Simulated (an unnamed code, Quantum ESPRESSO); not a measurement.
# 1T-NiTe2, layer by layer, part 7 of 8

What does each added layer of 1T-NiTe2 bring in screening, and what does it do to the gap?

Quantum ESPRESSO 7.5; plane-wave DFT, PBE, GBRV ultrasoft pseudopotentials; geometry by the unnamed code with PAW datasets.

So far. Step 14 (Bands along a path, 2 layers: no field): By band count these two levels touch or overlap: there is no gap, and they are no band edges. Step 17 (Ground state, 3 layers: no field): By band count these two levels touch or overlap: there is no gap, and they are no band edges.

## (19) Self-consistent run, 3 layers: field 0.1 V/Å

Contents of n3.f1.in:

```
&control
  prefix = 'n3.f1'
  outdir = './out'
  pseudo_dir = './pseudo'
  calculation = 'scf'
  tprnfor = .true.
  tefield = .true.
  dipfield = .true.
/
&system
  ibrav = 0
  nat = 9
  ntyp = 2
  ecutwfc = 40
  ecutrho = 200
  occupations = 'smearing'
  smearing = 'fd'
  degauss = 0.004
  edir = 3
  emaxpos = 0.97
  eopreg = 0.04
  eamp = 0.00194469
  nbnd = 49
/
&electrons
  conv_thr = 1e-09
  mixing_beta = 0.4
  electron_maxstep = 120
  mixing_mode = 'plain'
  startingpot = 'file'
/
ATOMIC_SPECIES
  Te  127.6000  te_pbe_v1.uspp.F.UPF
  Ni  58.6934  ni_pbe_v1.4.uspp.F.UPF
CELL_PARAMETERS angstrom
  3.81797972329378 0.00000000000000 -0.00000000000000
  -1.90898986164689 3.30646743150630 0.00000000000000
  -0.00000000000000 0.00000000000000 31.11188498310000
ATOMIC_POSITIONS crystal
  Te  0.666666666667 0.333333333333 0.292105571035
  Ni  0.000000000000 -0.000000000000 0.335094067506
  Te  0.333333333333 0.666666666667 0.377041836104
  Te  0.666666666667 0.333333333333 0.457498518459
  Ni  -0.000000000000 -0.000000000000 0.499999781012
  Te  0.333333333333 0.666666666667 0.542500582256
  Te  0.666666666667 0.333333333333 0.622958519271
  Ni  -0.000000000000 0.000000000000 0.664906191048
  Te  0.333333333333 0.666666666667 0.707894933307
K_POINTS automatic
  6 6 1 0 0 0
```

Launch:

```sh
$ cp -r out/n3.f0.save out/n3.f1.save
$ OMP_NUM_THREADS=1 mpirun -n 4 pw.x -nk 2 -in n3.f1.in > n3.f1.out
```

The log of the run:

```text
[banner, memory and clock lines left out]
Program PWSCF v.7.5 starts
[...]
number of electrons       =        90.00
     number of Kohn-Sham states=           49
     kinetic-energy cutoff     =      40.0000  Ry
     charge density cutoff     =     200.0000  Ry
[...]
number of k points=    20  Fermi-Dirac smearing, width (Ry)=  0.0040
[...]
Dense  grid:   126589 G-vectors     FFT dimensions: (  36,  36, 270)
[...]
The initial density is read from file :
[...]
negative rho (up, down):  1.390E-03 0.000E+00
[...]
Starting wfcs are   63 randomized atomic wfcs
[...]
negative rho (up, down):  1.355E-03 0.000E+00
[...]
estimated scf accuracy    <       3.84262618 Ry
[...]
negative rho (up, down):  1.533E-03 0.000E+00
[...]
estimated scf accuracy    <    6630.92620524 Ry
[...]
negative rho (up, down):  2.639E-03 0.000E+00
[...]
estimated scf accuracy    <     553.89274759 Ry
[...]
negative rho (up, down):  1.999E-03 0.000E+00
[...]
estimated scf accuracy    <       8.15262873 Ry
[...]
negative rho (up, down):  1.213E-03 0.000E+00
[...]
estimated scf accuracy    <       0.07040782 Ry
[...]
negative rho (up, down):  8.286E-04 0.000E+00
[...]
estimated scf accuracy    <       0.05269708 Ry
[...]
negative rho (up, down):  7.176E-04 0.000E+00
[...]
estimated scf accuracy    <       0.02457857 Ry
[...]
negative rho (up, down):  6.959E-04 0.000E+00
[...]
estimated scf accuracy    <       0.00957509 Ry
[...]
negative rho (up, down):  7.018E-04 0.000E+00
[...]
estimated scf accuracy    <       0.00677637 Ry
[...]
negative rho (up, down):  7.178E-04 0.000E+00
[...]
estimated scf accuracy    <       0.00542783 Ry
[...]
negative rho (up, down):  8.199E-04 0.000E+00
[...]
estimated scf accuracy    <       0.00860737 Ry
[...]
negative rho (up, down):  8.213E-04 0.000E+00
[...]
estimated scf accuracy    <       0.00452657 Ry
[...]
negative rho (up, down):  8.822E-04 0.000E+00
[...]
estimated scf accuracy    <       0.00052713 Ry
[...]
negative rho (up, down):  9.297E-04 0.000E+00
[...]
estimated scf accuracy    <       0.00136462 Ry
[...]
negative rho (up, down):  1.221E-03 0.000E+00
[...]
estimated scf accuracy    <       0.00002930 Ry
[...]
negative rho (up, down):  1.235E-03 0.000E+00
[...]
estimated scf accuracy    <       0.00008230 Ry
[...]
negative rho (up, down):  1.330E-03 0.000E+00
[...]
estimated scf accuracy    <       0.00006679 Ry
[...]
negative rho (up, down):  1.375E-03 0.000E+00
[...]
estimated scf accuracy    <       0.00001113 Ry
[...]
negative rho (up, down):  1.383E-03 0.000E+00
[...]
estimated scf accuracy    <       0.00000078 Ry
[...]
negative rho (up, down):  1.387E-03 0.000E+00
[...]
estimated scf accuracy    <       0.00000069 Ry
[...]
negative rho (up, down):  1.390E-03 0.000E+00
[...]
estimated scf accuracy    <       0.00000045 Ry
[...]
negative rho (up, down):  1.393E-03 0.000E+00
[...]
estimated scf accuracy    <       0.00000036 Ry
[...]
negative rho (up, down):  1.389E-03 0.000E+00
[...]
estimated scf accuracy    <       0.00000001 Ry
[...]
negative rho (up, down):  1.392E-03 0.000E+00
[...]
estimated scf accuracy    <       0.00000009 Ry
[...]
negative rho (up, down):  1.391E-03 0.000E+00
[...]
estimated scf accuracy    <          6.8E-09 Ry
[...]
negative rho (up, down):  1.390E-03 0.000E+00
[...]
estimated scf accuracy    <          3.4E-09 Ry
[...]
negative rho (up, down):  1.389E-03 0.000E+00
[...]
Computed dipole along edir(3) :
        Dipole                0.2082 Ry au,          0.5293 Debye
        Dipole field          0.0010 Ry au,
        E field amplitude [Ha a.u.]:  1.9447E-03
        Potential amp.        0.1081 Ry
        Total length         56.4412 bohr
[...]
the Fermi energy is     2.7746 ev
!    total energy              =   -1188.92954791 Ry
     estimated scf accuracy    <          8.9E-10 Ry
     smearing contrib. (-TS)   =      -0.00289414 Ry
     internal energy E=F+TS    =   -1188.92665378 Ry
[...]
one-electron contribution =   -7013.36115609 Ry
     hartree contribution      =    3523.16951833 Ry
     xc contribution           =    -193.64910834 Ry
     ewald contribution        =    2494.91469665 Ry
     electric field correction =      -0.00060433 Ry
     convergence has been achieved in  27 iterations
     negative rho (up, down):  1.389E-03 0.000E+00
[...]
Total force =     0.018382     Total SCF correction =     0.000164
[...]
```

This step gave:

| Property | Result |
| --- | --- |
| free energy | -16176.2106 eV |
| energy at zero smearing | -16176.1909 eV |
| Fermi energy | 2.775 eV |
| dipole along the normal | 0.1102 e·Å |
| valence top, on the run's zero | 3.955 eV |
| conduction bottom, on the run's zero | 2.598 eV |

By band count these two levels touch or overlap: there is no gap, and they are no band edges.

## (20) Electrostatic potential, 3 layers

Contents of n3.f1.pot.in:

```
&inputpp
  prefix = 'n3.f1'
  outdir = './out'
  filplot = 'n3.f1.pot.dat'
  plot_num = 11
/
```

Launch:

```sh
$ OMP_NUM_THREADS=1 mpirun -n 4 pp.x -in n3.f1.pot.in > n3.f1.pot.out
```

Numbers from this step:

```
slope of the potential above                                          : 0.1001 eV/Å
upper vacuum line continued to the top atoms, over the Fermi level    : 4.478 eV
slope of the potential below                                          : 0.09987 eV/Å
lower vacuum line continued to the bottom atoms, over the Fermi level : 4.764 eV
```

The slope in the vacuum is 0.100 eV/Å for an applied 0.10 V/Å, as it should be.

(Continued in part 8 of 8.)

[Logs are printed without paths, hosts, clocks, repeated set-up lines and the standing remarks that a program may print on its own settings, such as how far it seeks lower states.]

[Hosts, paths, dates, database ids (printed as entryN), source tags and the programs' standing remarks are cut or masked in the printed files.]

[Maps of the electrostatic potential energy from the unnamed code leave out the sawtooth potential of an applied field or a dipole correction, so their vacuum need not be flat; planar profiles and work functions include it.]
